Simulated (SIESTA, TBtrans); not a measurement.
# Transport through 1 layer of Ni in Cu(111), on the host's in-plane sites (relaxed at zero bias, lead layers held), part 2 of 2

Which level of theory is enough for the transmission of 1 layer of Ni in Cu(111), on the host's in-plane sites (relaxed at zero bias, lead layers held)? The current runs along the third cell vector; the first and last atoms are layers of the leads.

SIESTA 5.4.2 and TBtrans 5.4.2; PBE, numerical atomic orbitals (DZP), PseudoDojo norm-conserving files converted to PSML; other levels are named step by step (the session's first sound run).

So far, conductance (G₀): step 5 (T(E) at 0 V, case PBE, DZP, periodic) 0.634.

In doubt: a PseudoDojo file used here is known to give poor structures and forces (steps 6, 7), which bears on pressures, cells, forces and phonons.

**6. The junction at zero bias, case basis SZP**

This step: PBE, numerical atomic orbitals (SZP), PseudoDojo norm-conserving files converted to PSML; periodic run of the junction (SIESTA 5.4.2).

Changed here: basis SZP. A smaller basis is cheaper as a rule and a larger one more complete; the conductance shows what that is worth. The electrode was run again at this level first.

The input, DEV.fdf:

```
SystemLabel DEV
NumberOfAtoms 15
NumberOfSpecies 2
%block ChemicalSpeciesLabel
  1 29 Cu
  2 28 Ni
%endblock ChemicalSpeciesLabel
LatticeConstant 1.0 Ang
%block LatticeVectors
  2.573869 0.000000 0.000000
  1.286934 2.229036 0.000000
  0.000000 0.000000 31.322255
%endblock LatticeVectors
AtomicCoordinatesFormat Ang
%block AtomicCoordinatesAndAtomicSpecies
  0.000000 0.000000 1.050777 1
  1.286934 0.743012 3.152332 1
  2.573869 1.486024 5.253887 1
  0.000023 0.000013 7.356728 1
  1.287600 0.743396 9.429268 1
  2.573260 1.485672 11.504728 1
  0.000001 0.000001 13.561206 2
  1.287560 0.743374 15.620206 1
  2.573243 1.485663 17.699720 1
  -0.000005 -0.000002 19.770776 1
  1.287657 0.743429 21.866406 1
  2.573199 1.485637 23.964541 1
  0.000000 0.000000 26.068368 1
  1.286934 0.743012 28.169923 1
  2.573869 1.486024 30.271478 1
%endblock AtomicCoordinatesAndAtomicSpecies
%block DM.InitSpin
  7 0.70
%endblock DM.InitSpin
XC.Functional GGA
XC.Authors PBE
PAO.BasisSize SZP
PAO.EnergyShift 0.01 Ry
PAO.SplitNorm 0.15
Mesh.Cutoff 300 Ry
ElectronicTemperature 300 K
Spin polarized
MaxSCFIterations 200
SCF.MustConverge true
SCF.DM.Tolerance 0.0001
SCF.H.Tolerance 0.001 eV
SCF.Mixer.Method Pulay
SCF.Mixer.Weight 0.05
SCF.Mixer.History 10
WriteMullikenPop 1
%block kgrid.MonkhorstPack
  10 0 0 0.0
  0 10 0 0.0
  0 0 2 0.0
%endblock kgrid.MonkhorstPack
%block TS.Elecs
  Left
  Right
%endblock TS.Elecs
%block TS.Elec.Left
  HS ELEC.TSHS
  DM-init bulk
  chemical-potential Left
  semi-inf-direction -A3
  electrode-position 1
  bulk true
  Eta 0.0001 eV
  Out-of-core true
  tbt.Out-of-core false
%endblock TS.Elec.Left
%block TS.Elec.Right
  HS ELEC.TSHS
  DM-init bulk
  chemical-potential Right
  semi-inf-direction +A3
  electrode-position end -1
  bulk true
  Eta 0.0001 eV
  Out-of-core true
  tbt.Out-of-core false
%endblock TS.Elec.Right
%block TS.ChemPots
  Left
  Right
%endblock TS.ChemPots
%block TS.ChemPot.Left
  mu V/2
  contour.eq
    begin
      C-Left
      T-Left
    end
%endblock TS.ChemPot.Left
%block TS.Contour.C-Left
  part circle
  from -130.0 eV + V/2 to -10 kT + V/2
  points 40
  method g-legendre
%endblock TS.Contour.C-Left
%block TS.Contour.T-Left
  part tail
  from prev to inf
  points 10
  method g-fermi
%endblock TS.Contour.T-Left
%block TS.ChemPot.Right
  mu -V/2
  contour.eq
    begin
      C-Right
      T-Right
    end
%endblock TS.ChemPot.Right
%block TS.Contour.C-Right
  part circle
  from -130.0 eV - V/2 to -10 kT - V/2
  points 40
  method g-legendre
%endblock TS.Contour.C-Right
%block TS.Contour.T-Right
  part tail
  from prev to inf
  points 10
  method g-fermi
%endblock TS.Contour.T-Right
TS.Elecs.Neglect.Principal true
TS.Contours.Eq.Pole 2.5 eV
%block TS.Contours.nEq
  neq
%endblock TS.Contours.nEq
%block TS.Contour.nEq.neq
  part line
  from -|V|/2 - 5 kT to |V|/2 + 5 kT
  delta 0.02 eV
  method mid-rule
%endblock TS.Contour.nEq.neq
Diag.ParallelOverK true
SaveElectrostaticPotential true
DM.UseSaveDM true
SolutionMethod diagon
TS.HS.Save true
```

Run with:

```
$ OMP_NUM_THREADS=1 mpirun -n 4 siesta DEV.fdf > szp.scf0.out
```

Run time: 2.5 min. Hardware: 4 MPI ranks of Intel Xeon at 2.70GHz, shared host; peak memory 0.84 GiB.

Numbers from this step:

| Quantity | Value |
| --- | --- |
| free energy | -76776.2272 eV |
| Fermi energy | -1.280 eV |
| orbitals | 195 |

Mulliken moment by atom:

```csv
atom,Mulliken moment (μB)
Cu1,0.003
Cu2,0.001
Cu3,-0.001
Cu4,0.003
Cu5,0.006
Cu6,-0.015
Ni7,0.383
Cu8,-0.016
Cu9,0.006
Cu10,0.003
Cu11,-0.001
Cu12,0.002
Cu13,0.003
Cu14,0.000
Cu15,0.000
```

**7. T(E) at 0 V, case basis SZP**

This step: PBE, numerical atomic orbitals (SZP), PseudoDojo norm-conserving files converted to PSML; Hamiltonian of the periodic cell between leads' self-energies (TBtrans 5.4.2).

The input, TBT.fdf:

```
TS.Voltage 0 eV
TBT.HS DEV.TSHS
%block TBT.k
  20 0 0 0.0
  0 20 0 0.0
  0 0 1 0.0
%endblock TBT.k
%block TBT.Contour.line
  from -1.02 eV to 1.02 eV
  delta 0.04 eV
  method mid-rule
%endblock TBT.Contour.line
TBT.T.Bulk true
TBT.DOS.Gf true
TBT.T.Eig 0
TBT.Elecs.Eta 0.0001 eV
%include DEV.fdf
```

Run with:

```
$ OMP_NUM_THREADS=1 mpirun -n 4 tbtrans TBT.fdf > szp.tbt0.out
```

Run time: 58 s. Hardware: 4 MPI ranks; peak memory 0.27 GiB.

Numbers from this step:

| Quantity | Value |
| --- | --- |
| transmission of spin up | 0.6462 |
| transmission of spin down | 0.6220 |
| conductance | 0.6339 G₀ |
| conductance per area | 8.56e14 S/m² |

Each spin. Table of transmission by energy, zero at the Fermi level:

```csv
energy (eV),up,down
-1.000,0.405,0.420
-0.920,0.435,0.457
-0.800,0.442,0.480
-0.720,0.436,0.483
-0.600,0.467,0.481
-0.520,0.516,0.466
-0.440,0.572,0.448
-0.320,0.576,0.470
-0.240,0.627,0.524
-0.160,0.667,0.605
-0.040,0.657,0.606
0.000,0.646,0.622
0.040,0.644,0.623
0.160,0.678,0.605
0.240,0.687,0.612
0.320,0.690,0.651
0.440,0.692,0.629
0.520,0.712,0.630
0.600,0.724,0.657
0.720,0.742,0.685
0.800,0.746,0.686
0.920,0.745,0.686
1.000,0.742,0.689
```

The conductance is 0.634 G0, within 0.5 % of that of the case PBE, DZP, periodic. Per area that is a resistance of 0.00117 Ω µm².

**8. The ladder of levels**

This step: transmission of one junction over levels of basis, functional and code, with cost (SIESTA post-processed).

The levels are set side by side. They share one geometry, unless a row names other leads, so they differ by the settings that each row names.

Times from shared hosts. Ladder, by row:

```csv
level,program,"T at E_F, sum over listed spins",conductance (G0),r.m.s. of T(E) from the first row,"core-minutes, all zero-bias steps"
"PBE, DZP, periodic",TBtrans,1.274,0.6345,0,41.07
basis SZP,TBtrans,1.268,0.6339,0.04137,15.84
```

1e-10 stands for smaller values and for energies where a level's lead has no channel. The transmission by energy, zero at the Fermi level:

```csv
energy (eV),"PBE, DZP, periodic",basis SZP
-1.000,0.854,0.826
-0.920,0.860,0.892
-0.880,0.859,0.904
-0.800,0.950,0.922
-0.720,0.988,0.919
-0.640,1.03,0.949
-0.600,1.03,0.948
-0.520,1.06,0.981
-0.440,1.07,1.02
-0.360,1.08,1.04
-0.320,1.10,1.05
-0.240,1.26,1.15
-0.160,1.26,1.27
-0.120,1.25,1.27
-0.040,1.27,1.26
0.000,1.27,1.27
0.040,1.27,1.27
0.120,1.26,1.28
0.160,1.25,1.28
0.240,1.32,1.30
0.320,1.34,1.34
0.360,1.33,1.34
0.440,1.32,1.32
0.520,1.34,1.34
0.600,1.37,1.38
0.640,1.38,1.42
0.720,1.41,1.43
0.800,1.42,1.43
0.880,1.42,1.43
0.920,1.42,1.43
1.000,1.43,1.43
```

**9. Outcome**

```yaml
conductance_pbe_dzp_periodic: 0.634 G₀
conductance_basis_szp: 0.634 G₀
largest_force_component_left_on_a_free_atom_in_the_relaxation_shown_at_its_settings: 0.0588 eV/Å
```

What this shows: The conductance is 0.634 G0 by PBE, DZP, periodic and spans 0.634 (basis SZP) to 0.634 G0 (PBE, DZP, periodic) over the 2 levels of the ladder counted here; side tests aren't counted. So the choice hardly matters here. In the case PBE, DZP, periodic the junction passes 79 % of what the lead's channels allow. Its spin polarisation (up − down)/(up + down) at the Fermi level is 1.2 %, and it runs from 1.2 to 6.1 % within 0.08 eV. Among rungs that give a conductance the cost spans 16 to 41 core-minutes on shared hosts, where costs within about 30 % count as alike and the number of cycles enters too; among the ladder's rungs the cheapest within 10 % of the conductance by PBE, DZP, periodic is basis SZP, a match at the Fermi level that need not hold over the whole curve. The transverse mesh and the energy step were not refined, so the conductance is not shown to be converged. The film keeps the host's in-plane lattice and layer stacking, a strained phase that need not be stable. Of the session's 8 records, 1 is not shown: repeated electrode runs and relaxations, cycles of the same form as earlier ones, some side tests of settings, or summaries that rest on unsound runs.

[Logs are printed without paths, hosts, clocks, repeated set-up lines and the standing remarks that a program may print on its own settings, such as how far it seeks lower states.]

[Hosts, paths, dates, database ids (printed as entryN), source tags and the programs' standing remarks are cut or masked in the printed files.]
